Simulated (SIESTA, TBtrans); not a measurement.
# 9 atomic layers of InP(001), P-terminated, between Ag(100) leads (relaxed at zero bias, lead layers held): electron transport, part 2 of 3

A study of how the conductance of 9 atomic layers of InP(001), P-terminated, between Ag(100) leads (relaxed at zero bias, lead layers held) changes with the level of theory. The current runs along the third cell vector; the first and last atoms are layers of the leads.

SIESTA 5.4.2 and TBtrans 5.4.2; PBE, numerical atomic orbitals (DZP), PseudoDojo norm-conserving files converted to PSML; other levels are named step by step (the session's first sound run).

So far. Step 2 (Relaxation with the leads held): The path lists 4 of the run's 5 geometries; the energy of the last one is missing from the table. From the first geometry to the last the energy changes by -0.174 eV. Step 3 (The electrode): SIESTA lists orbital radii in bohr. The longest on the lead's atoms, 6.90 bohr, is 3.65 Å, so two such orbitals overlap up to 7.30 Å; the nearest atoms of layers two apart are 10.58 Å apart.

**4. Self-consistent junction, 0 V, case PBE, DZP, periodic**

This step: PBE, numerical atomic orbitals (DZP), PseudoDojo norm-conserving files converted to PSML; periodic run of the junction (SIESTA 5.4.2).

System of this step: 9 atomic layers of InP(001), P-terminated, between Ag(100) leads as built, then relaxed. The cell holds 35 atoms: 26 Ag, 5 P and 4 In. Cell: a = 4.150 Å, b = 4.150 Å, c = 40.117 Å, α = 90.0°, β = 90.0°, γ = 90.0°. Regions: left electrode layer, 8 atoms (8 Ag); scattering region, 19 atoms (10 Ag, 5 P and 4 In); right electrode layer, 8 atoms (8 Ag). The structure's axis is c.

The junction runs as a periodic cell, and its Hamiltonian is saved for the transmission.

DEV.fdf reads:

```
SystemLabel DEV
NumberOfAtoms 35
NumberOfSpecies 3
%block ChemicalSpeciesLabel
  1 47 Ag
  2 15 P
  3 49 In
%endblock ChemicalSpeciesLabel
LatticeConstant 1.0 Ang
%block LatticeVectors
  4.150000 0.000000 0.000000
  0.000000 4.150000 0.000000
  0.000000 0.000000 40.117114
%endblock LatticeVectors
AtomicCoordinatesFormat Ang
%block AtomicCoordinatesAndAtomicSpecies
  0.000000 0.000000 1.037500 1
  2.075000 2.075000 1.037500 1
  2.075000 0.000000 3.112500 1
  0.000000 2.075000 3.112500 1
  0.000000 0.000000 5.187500 1
  2.075000 2.075000 5.187500 1
  2.075000 0.000000 7.262500 1
  0.000000 2.075000 7.262500 1
  0.000000 0.000000 9.307782 1
  2.075000 2.075000 9.298752 1
  2.075000 0.000000 11.268570 1
  0.000000 2.075000 11.531377 1
  0.000000 0.000000 12.976816 2
  2.075000 -0.000000 14.535668 3
  2.075000 2.075000 16.026159 2
  0.000000 2.075000 17.519653 3
  0.000000 0.000000 19.020647 2
  2.075000 -0.000000 20.522013 3
  2.075000 2.075000 22.015607 2
  0.000000 2.075000 23.506191 3
  -0.000000 0.000000 25.066221 2
  2.075000 -0.000000 26.511823 1
  0.000000 2.075000 26.771354 1
  -0.000000 -0.000000 28.740941 1
  2.075000 2.075000 28.750077 1
  2.075000 -0.000000 30.794387 1
  -0.000000 2.075000 30.796941 1
  0.000000 0.000000 32.854614 1
  2.075000 2.075000 32.854614 1
  2.075000 0.000000 34.929614 1
  0.000000 2.075000 34.929614 1
  0.000000 0.000000 37.004614 1
  2.075000 2.075000 37.004614 1
  2.075000 0.000000 39.079614 1
  0.000000 2.075000 39.079614 1
%endblock AtomicCoordinatesAndAtomicSpecies
XC.Functional GGA
XC.Authors PBE
PAO.BasisSize DZP
PAO.EnergyShift 0.01 Ry
PAO.SplitNorm 0.15
Mesh.Cutoff 300 Ry
ElectronicTemperature 300 K
Spin non-polarized
MaxSCFIterations 200
SCF.MustConverge true
SCF.DM.Tolerance 0.0001
SCF.H.Tolerance 0.001 eV
SCF.Mixer.Method Pulay
SCF.Mixer.Weight 0.05
SCF.Mixer.History 10
WriteMullikenPop 1
%block kgrid.MonkhorstPack
  6 0 0 0.0
  0 6 0 0.0
  0 0 2 0.0
%endblock kgrid.MonkhorstPack
%block TS.Elecs
  Left
  Right
%endblock TS.Elecs
%block TS.Elec.Left
  HS ELEC.TSHS
  DM-init bulk
  chemical-potential Left
  semi-inf-direction -A3
  electrode-position 1
  bulk true
  Eta 0.0001 eV
  Out-of-core true
  tbt.Out-of-core false
%endblock TS.Elec.Left
%block TS.Elec.Right
  HS ELEC.TSHS
  DM-init bulk
  chemical-potential Right
  semi-inf-direction +A3
  electrode-position end -1
  bulk true
  Eta 0.0001 eV
  Out-of-core true
  tbt.Out-of-core false
%endblock TS.Elec.Right
%block TS.ChemPots
  Left
  Right
%endblock TS.ChemPots
%block TS.ChemPot.Left
  mu V/2
  contour.eq
    begin
      C-Left
      T-Left
    end
%endblock TS.ChemPot.Left
%block TS.Contour.C-Left
  part circle
  from -110.0 eV + V/2 to -10 kT + V/2
  points 40
  method g-legendre
%endblock TS.Contour.C-Left
%block TS.Contour.T-Left
  part tail
  from prev to inf
  points 10
  method g-fermi
%endblock TS.Contour.T-Left
%block TS.ChemPot.Right
  mu -V/2
  contour.eq
    begin
      C-Right
      T-Right
    end
%endblock TS.ChemPot.Right
%block TS.Contour.C-Right
  part circle
  from -110.0 eV - V/2 to -10 kT - V/2
  points 40
  method g-legendre
%endblock TS.Contour.C-Right
%block TS.Contour.T-Right
  part tail
  from prev to inf
  points 10
  method g-fermi
%endblock TS.Contour.T-Right
TS.Elecs.Neglect.Principal true
TS.Contours.Eq.Pole 2.5 eV
%block TS.Contours.nEq
  neq
%endblock TS.Contours.nEq
%block TS.Contour.nEq.neq
  part line
  from -|V|/2 - 5 kT to |V|/2 + 5 kT
  delta 0.02 eV
  method mid-rule
%endblock TS.Contour.nEq.neq
Diag.ParallelOverK true
SaveElectrostaticPotential true
DM.UseSaveDM true
SolutionMethod diagon
TS.HS.Save true
```

Run with:

```sh
OMP_NUM_THREADS=1 mpirun -n 4 siesta DEV.fdf > periodic.scf0.out
```

The program printed:

```text
[set-up: chosen lines alone; mixer, timer, moment and ruler lines and repeats of a warning are left out throughout]
                           *  WELCOME TO SIESTA  *
reinit: Reading from file DEV.fdf
reinit: System Label: DEV
Semicore shell(s) with  8 electrons included in the valence for Ag
Semicore shell(s) with 10 electrons included in the valence for In
# WARNING: This information might be incomplete!
siesta: System type = bulk
initatomlists: Number of atoms, orbitals, and projectors:     35   631   630
redata: Spin configuration                          = none
redata: Mesh Cutoff                                 =   300.0000 Ry
redata: Max. number of SCF Iter                     =      200
Total number of electrons:   571.000000
siesta: k-grid: Number of k-points = 46
Attempting to read DM from file... Failed...
InitMesh: MESH = 48 x 48 x 432 = 995328
InitMesh: Mesh cutoff (required, used) =   300.000   320.487 Ry
[...]
iscf     Eharris(eV)        E_KS(eV)     FreeEng(eV)     dDmax    Ef(eV) dHmax(eV)
   scf:    1  -114059.757078  -116575.754070  -116575.787116  1.297359 -1.120483232.386456
   scf:    2   -33418.403426   -92741.768895   -92741.829767  4.994430 -0.798617**********
   scf:    3  -115302.355707  -117639.009380  -117639.031079  5.210791 -1.804283 80.128804
   scf:    4  -117770.909549  -117743.955104  -117743.983418  0.138021 -1.803147 22.134305
   scf:    5  -117743.333798  -117749.468373  -117749.494405  0.053730 -1.853685 23.761970
   scf:    6  -117797.199047  -117776.742837  -117776.768132  0.159397 -2.025989  8.561048
   scf:    7  -117833.318762  -117812.909986  -117812.923692  0.421297 -2.428254  7.140122
   scf:    8  -117817.449916  -117815.703662  -117815.718148  0.072636 -2.483706  2.892590
   scf:    9  -117812.392310  -117815.247464  -117815.262415  0.095588 -2.597800  7.242542
   scf:   10  -117817.185189  -117816.374665  -117816.392394  0.011924 -2.621555  4.439711
   scf:   11  -117817.135124  -117816.845653  -117816.863665  0.007277 -2.638738  1.850761
   scf:   12  -117816.842584  -117816.978063  -117816.994347  0.021378 -2.655566  1.651914
   scf:   13  -117817.010638  -117817.016773  -117817.033071  0.003121 -2.660537  0.595847
   scf:   14  -117816.960919  -117817.005660  -117817.022692  0.011884 -2.674834  1.212315
   scf:   15  -117817.010186  -117817.030113  -117817.046750  0.003081 -2.674562  0.409949
   scf:   16  -117817.029676  -117817.032239  -117817.049106  0.001142 -2.677199  0.162742
   scf:   17  -117817.033345  -117817.034817  -117817.051447  0.009661 -2.690767  0.258235
   scf:   18  -117817.035809  -117817.036172  -117817.052990  0.001282 -2.691993  0.033664
   scf:   19  -117817.036395  -117817.036331  -117817.053099  0.001261 -2.693925  0.046650
   scf:   20  -117817.036530  -117817.036469  -117817.053239  0.001885 -2.695459  0.017057
   scf:   21  -117817.036476  -117817.036475  -117817.053244  0.000223 -2.696086  0.016608
   scf:   22  -117817.036564  -117817.036524  -117817.053294  0.001350 -2.697456  0.007776
   scf:   23  -117817.036534  -117817.036530  -117817.053306  0.000660 -2.698332  0.007076
   scf:   24  -117817.036526  -117817.036528  -117817.053311  0.000307 -2.698857  0.004615
   scf:   25  -117817.036526  -117817.036527  -117817.053312  0.000078 -2.699022  0.003355
   scf:   26  -117817.036523  -117817.036525  -117817.053314  0.000304 -2.699247  0.001645
   scf:   27  -117817.036525  -117817.036525  -117817.053314  0.000039 -2.699319  0.001115
   scf:   28  -117817.036527  -117817.036526  -117817.053314  0.000048 -2.699390  0.000611
SCF Convergence by DM+H criterion
max |DM_out - DM_in|         :     0.0000482769
max |H_out - H_in|      (eV) :     0.0006110357
SCF cycle converged after 28 iterations
[...]
siesta: E_KS(eV) =          -117817.0365
[...]
Max    0.129892    constrained
[...]
siesta: Final energy (eV):
siesta:  Band Struct. =  -16954.982673
siesta:       Kinetic =   42358.487669
siesta:       Hartree =  242312.405102
siesta:         Edftu =       0.000000
siesta:       Eso     =       0.000000
siesta:    Ext. field =       0.000000
siesta:         Exch. =  -17780.211592
siesta:         Corr. =   -1057.147058
siesta:     Bulk bias =       0.000000
siesta:   Exch.-corr. =  -18837.358650
siesta:  Ion-electron = -528668.277145
siesta:       Ion-ion =  145017.706497
siesta:       Ekinion =       0.000000
siesta: D3 dispersion =       0.000000
siesta:         Total = -117817.036526
siesta:         Fermi =      -2.699390
[...]
WARNING: BASIS_ENTHALPY and BASIS_HARRIS_ENTHALPY files are deprecated. They will be removed in future releases.
[...]
Job completed
Job completed
```

Wall time 6.4 min (4 MPI ranks of Arm Neoverse V1, shared host); peak memory 1.5 GiB.

This step gave:

```
free energy  : -117817.0533 eV
Fermi energy : -2.699 eV
orbitals     : 631
lead step    : 8.94e-4 eV
```

This run is periodic; the leads' self-energies come in only at the next step. Counted from each run's Fermi level, the end layer's on-site energies lie 8.9e-4 eV from those of the bulk electrode, a small step on average.

**5. T(E) at 0 V, case PBE, DZP, periodic**

This step: PBE, numerical atomic orbitals (DZP), PseudoDojo norm-conserving files converted to PSML; Hamiltonian of the periodic cell between leads' self-energies (TBtrans 5.4.2).

T(E) comes from the Green function of the saved Hamiltonian with both leads attached, energy by energy.

TBT.fdf reads:

```
TS.Voltage 0 eV
TBT.HS DEV.TSHS
%block TBT.k
  12 0 0 0.0
  0 12 0 0.0
  0 0 1 0.0
%endblock TBT.k
%block TBT.Contour.line
  from -1.02 eV to 1.02 eV
  delta 0.04 eV
  method mid-rule
%endblock TBT.Contour.line
TBT.T.Bulk true
TBT.DOS.Gf true
TBT.T.Eig 0
TBT.Elecs.Eta 0.0001 eV
%include DEV.fdf
```

Run with:

```sh
OMP_NUM_THREADS=1 mpirun -n 4 tbtrans TBT.fdf > periodic.tbt0.out
```

The program printed:

```text
[set-up: chosen lines alone; mixer, timer, moment and ruler lines and repeats of a warning are left out throughout]
                           *  WELCOME TO TBtrans  *
reinit: Reading from file TBT.fdf
reinit: System Label: DEV
tbt: Number of transport k-points = 74
tbt: Electronic temperature (reference)             =  300.0000 K
tbt: No applied bias
tbt:           >> Electrodes <<
tbt: >> Left
tbt:   Chemical shift                               =    0.000000 eV
tbt:   Electronic temperature                       =  300.000000 K
tbt:   Electrode self-energy imaginary Eta          =  0.1000E-03 eV
tbt: >> Right
tbt:   Chemical shift                               =    0.000000 eV
tbt:   Electronic temperature                       =  300.000000 K
tbt:   Electrode self-energy imaginary Eta          =  0.1000E-03 eV
ts:              >> TBtrans contour <<
 Left principal cell is perfect!
 Right principal cell is perfect!
Region (19): [A]-device
  [ 9 -- 27 ]
  [ 1 -- 8 ]
  [ 9 -- 14 ]
  [ 28 -- 35 ]
  [ 21 -- 27 ]
Region (4): [TRI] device region
tbt: [memory] sum of electrode and sparse: 13.105 MB
tbt: Estimated file size of DEV.TBT.nc: 9.137 MB
[...]
Currents (ensure entire Fermi function window):
Left -> Right, V [V] / I [A]:  0.00000     V /  0.00000     A
Left -> Right, V [V] / P [W]:  0.00000     V /  0.00000     W
```

Wall time 6.2 min (4 MPI ranks); peak memory 0.23 GiB.

This step gave:

| Property | Result |
| --- | --- |
| transmission at the Fermi level | 0.02916 |
| open channels of the lead | 1.840 |
| conductance | 0.03149 G₀ |
| conductance per area | 1.42e13 S/m² |

One spin. Transmission against energy, zero at the Fermi level:

energy (eV), transmission and a bar from the least value:
```
   -1.000      0.106 ###########################
   -0.960      0.116 ##############################
   -0.880      0.099 ########################
   -0.840      0.080 ##################
   -0.800      0.064 ############
   -0.720      0.056 ##########
   -0.680      0.051 ########
   -0.640      0.037 ###
   -0.560      0.036 ###
   -0.520      0.035 ##
   -0.440      0.039 ####
   -0.400      0.044 ######
   -0.360      0.046 ######
   -0.280      0.063 ############
   -0.240      0.050 #######
   -0.200      0.036 ###
   -0.120      0.030 #
   -0.080      0.057 ##########
   -0.040      0.031 #
    0.000      0.029 
    0.040      0.028 
    0.080      0.033 ##
    0.120      0.029 
    0.200      0.032 #
    0.240      0.031 #
    0.280      0.030 #
    0.360      0.031 #
    0.400      0.032 #
    0.440      0.032 ##
    0.520      0.035 ###
    0.560      0.037 ###
    0.640      0.041 #####
    0.680      0.044 ######
    0.720      0.047 #######
    0.800      0.056 #########
    0.840      0.061 ###########
    0.880      0.066 #############
    0.960      0.080 ##################
    1.000      0.088 #####################
```

At the mean Fermi level; k in fractions of b1, b2. Transmission by k, the first 40 of 74 rows:

```
      k1       k2    weight         t
 -0.4167        0   0.01389   0.09394
 -0.3333        0   0.01389   0.09795
   -0.25        0   0.01389   0.08569
 -0.1667        0   0.01389   0.02306
-0.08333        0   0.01389    0.1876
       0        0  0.006944    0.7543
     0.5        0  0.006944   0.09506
 -0.4167  0.08333   0.01389   0.02512
 -0.3333  0.08333   0.01389   0.01804
   -0.25  0.08333   0.01389   0.05098
 -0.1667  0.08333   0.01389    0.0321
-0.08333  0.08333   0.01389   0.01009
       0  0.08333   0.01389    0.1897
 0.08333  0.08333   0.01389   0.01009
  0.1667  0.08333   0.01389    0.0321
    0.25  0.08333   0.01389   0.05098
  0.3333  0.08333   0.01389   0.01804
  0.4167  0.08333   0.01389   0.02512
     0.5  0.08333   0.01389   0.02527
 -0.4167   0.1667   0.01389   0.00143
 -0.3333   0.1667   0.01389  0.002376
   -0.25   0.1667   0.01389  0.003915
 -0.1667   0.1667   0.01389   0.01214
-0.08333   0.1667   0.01389   0.03198
       0   0.1667   0.01389   0.02281
 0.08333   0.1667   0.01389   0.03198
  0.1667   0.1667   0.01389   0.01214
    0.25   0.1667   0.01389  0.003915
  0.3333   0.1667   0.01389  0.002376
  0.4167   0.1667   0.01389   0.00143
     0.5   0.1667   0.01389    0.0016
 -0.4167     0.25   0.01389   8.65e-4
 -0.3333     0.25   0.01389   6.94e-4
   -0.25     0.25   0.01389   6.52e-4
 -0.1667     0.25   0.01389   0.00389
-0.08333     0.25   0.01389   0.05013
       0     0.25   0.01389   0.08421
 0.08333     0.25   0.01389   0.05013
  0.1667     0.25   0.01389   0.00389
    0.25     0.25   0.01389   6.52e-4
```

Mulliken DOS an atom, one spin over height of the atomic layer and energy from the Fermi level.

Values in states/eV, 22 rows by 14 columns, each cell a mean:
```
0.119 0.098 0.081 0.085 0.049 0.034 0.032 0.034 0.049 0.085 0.080 0.095 0.122 0.121
0.121 0.097 0.079 0.078 0.045 0.029 0.028 0.029 0.045 0.078 0.078 0.093 0.122 0.117
0.126 0.097 0.078 0.072 0.043 0.026 0.025 0.025 0.043 0.072 0.077 0.093 0.125 0.121
0.129 0.097 0.078 0.067 0.041 0.023 0.023 0.023 0.041 0.067 0.077 0.092 0.128 0.128
0.129 0.096 0.079 0.063 0.039 0.021 0.021 0.021 0.039 0.063 0.078 0.092 0.131 0.134
0.124 0.095 0.080 0.060 0.038 0.019 0.020 0.019 0.038 0.060 0.080 0.091 0.128 0.126
0.137 0.109 0.085 0.060 0.038 0.019 0.019 0.019 0.038 0.060 0.085 0.106 0.137 0.127
0.151 0.114 0.092 0.059 0.038 0.018 0.019 0.018 0.038 0.059 0.093 0.110 0.154 0.161
0.123 0.122 0.186 0.064 0.038 0.017 0.020 0.017 0.038 0.064 0.183 0.117 0.127 0.122
0.116 0.132 0.248 0.068 0.041 0.016 0.019 0.016 0.040 0.067 0.236 0.127 0.120 0.109
0.122 0.118 0.183 0.061 0.044 0.016 0.020 0.016 0.044 0.062 0.186 0.118 0.128 0.118
0.131 0.168 0.338 0.086 0.068 0.022 0.028 0.023 0.072 0.091 0.370 0.177 0.137 0.121
0.126 0.118 0.175 0.059 0.052 0.018 0.027 0.018 0.053 0.061 0.183 0.119 0.131 0.122
0.124 0.122 0.191 0.060 0.064 0.020 0.037 0.020 0.064 0.061 0.191 0.124 0.133 0.116
0.130 0.133 0.220 0.060 0.058 0.019 0.034 0.019 0.058 0.061 0.222 0.136 0.139 0.127
0.133 0.146 0.265 0.065 0.059 0.020 0.032 0.020 0.060 0.066 0.269 0.149 0.140 0.150
0.121 0.140 0.254 0.066 0.064 0.023 0.034 0.023 0.065 0.067 0.256 0.142 0.130 0.133
0.112 0.140 0.256 0.068 0.080 0.029 0.047 0.029 0.081 0.069 0.257 0.142 0.117 0.105
0.107 0.121 0.211 0.060 0.085 0.030 0.061 0.030 0.085 0.061 0.213 0.122 0.110 0.104
0.110 0.121 0.232 0.075 0.093 0.035 0.072 0.039 0.104 0.085 0.258 0.128 0.111 0.106
0.109 0.117 0.207 0.062 0.093 0.034 0.069 0.034 0.093 0.063 0.208 0.119 0.109 0.105
0.115 0.151 0.302 0.087 0.126 0.053 0.100 0.053 0.128 0.088 0.310 0.156 0.114 0.110
```
Columns: height of the atomic layer (Å) from 9.30 to 30.8 (not evenly spaced); rows upwards: energy from the Fermi level (eV) from -1 to 1.

One spin. Table of open channels of the lead by energy, zero at the Fermi level:

```
energy (eV)  open channels of the lead
     -1.000                       1.53
     -0.920                       1.56
     -0.880                       1.56
     -0.800                       1.67
     -0.720                       1.67
     -0.640                       1.67
     -0.600                       1.67
     -0.520                       1.70
     -0.440                       1.76
     -0.360                       1.81
     -0.320                       1.81
     -0.240                       1.78
     -0.160                       1.84
     -0.120                       1.84
     -0.040                       1.84
      0.000                       1.84
      0.040                       1.84
      0.120                       1.78
      0.160                       1.78
      0.240                       1.87
      0.320                       1.92
      0.360                       1.98
      0.440                       1.87
      0.520                       1.92
      0.600                       1.92
      0.640                       1.92
      0.720                       1.92
      0.800                       1.98
      0.880                       1.98
      0.920                       1.92
      1.000                       1.92
```

One spin; device region. The density of states, device by energy, zero at the Fermi level; read off at these points:

energy (eV), density of states, device (states/eV) and a bar from the least value:
```
   -1.000       3.05 #################
   -0.960       2.19 ########
   -0.880       1.97 #####
   -0.840       1.97 #####
   -0.800       2.11 #######
   -0.760       2.24 ########
   -0.720       1.87 ####
   -0.680       1.98 #####
   -0.640       2.21 ########
   -0.600       2.22 ########
   -0.560       1.95 #####
   -0.520       2.25 ########
   -0.440       2.22 ########
   -0.400       2.38 ##########
   -0.360       2.22 ########
   -0.280       2.03 ######
   -0.240       2.07 ######
   -0.200       1.75 ###
   -0.120       1.67 ##
   -0.080       4.29 ##############################
   -0.040       1.63 ##
    0.000       1.60 #
    0.040       1.78 ###
    0.080       2.06 ######
    0.120       1.58 #
    0.160       2.28 #########
    0.200       2.15 #######
    0.240       1.63 ##
    0.280       1.76 ###
    0.360       1.81 ####
    0.400       1.83 ####
    0.440       1.46 
    0.520       1.57 #
    0.560       1.59 #
    0.640       1.59 #
    0.680       1.59 #
    0.720       1.59 #
    0.800       1.59 #
    0.840       1.59 #
    0.880       1.58 #
    0.960       1.63 ##
    1.000       1.66 ##
```

The conductance is 0.0315 G0. By hand: With G0 = 2e²/h = 77.48 µS, G = 0.0315 × 77.48 µS = 2.44 µS, a resistance of 410 kΩ a cell. Per area that is a resistance of 0.0706 Ω µm². The largest transmission lies at normal incidence, 0.75.

**6. Self-consistent junction, 0 V, case basis SZP**

This step: PBE, numerical atomic orbitals (SZP), PseudoDojo norm-conserving files converted to PSML; periodic run of the junction (SIESTA 5.4.2).

Changed here: basis SZP. A smaller basis is cheaper as a rule and a larger one more complete; the conductance shows what that is worth. The electrode was run again at this level first.

DEV.fdf, as its differences from that of step 4:

```diff
@@ -54,3 +54,3 @@
 XC.Authors PBE
-PAO.BasisSize DZP
+PAO.BasisSize SZP
 PAO.EnergyShift 0.01 Ry
```

Run with:

```sh
OMP_NUM_THREADS=1 mpirun -n 4 siesta DEV.fdf > szp.scf0.out
```

The program printed:

```text
[...]
initatomlists: Number of atoms, orbitals, and projectors:     35   439   630
siesta: k-grid: Number of k-points = 46
Attempting to read DM from file... Failed...
InitMesh: MESH = 48 x 48 x 432 = 995328
[...]
iscf     Eharris(eV)        E_KS(eV)     FreeEng(eV)     dDmax    Ef(eV) dHmax(eV)
[...]
scf:   27  -117808.891601  -117808.891603  -117808.908516  0.000057 -2.762431  0.001373
   scf:   28  -117808.891600  -117808.891602  -117808.908516  0.000034 -2.762556  0.001195
   scf:   29  -117808.891600  -117808.891601  -117808.908516  0.000017 -2.762612  0.001163
   scf:   30  -117808.891602  -117808.891601  -117808.908516  0.000017 -2.762647  0.000894
[...]
SCF Convergence by DM+H criterion
max |DM_out - DM_in|         :     0.0000173371
max |H_out - H_in|      (eV) :     0.0008938803
SCF cycle converged after 30 iterations
siesta:         Total = -117808.891601
siesta:         Fermi =      -2.762647
Job completed
```

Elapsed: 2.9 min, on 4 MPI ranks; peak memory 1.3 GiB.

This step gave:

```
free energy  : -117808.9085 eV
Fermi energy : -2.763 eV
orbitals     : 439
lead step    : 0.007435 eV
```

Counted from each run's Fermi level, the end layer's on-site energies lie 0.0074 eV from those of the bulk electrode, a small step on average. The largest force on an atom between the electrode layers is 0.41 eV/Å.

(Continued in part 3 of 3.)

[Logs are printed without paths, hosts, clocks, repeated set-up lines and the standing remarks that a program may print on its own settings, such as how far it seeks lower states.]

[Hosts, paths, dates, database ids (printed as entryN), source tags and the programs' standing remarks are cut or masked in the printed files.]

[The hand estimate by Mott's formula is printed only where it lies within 25 % of the full integral.]
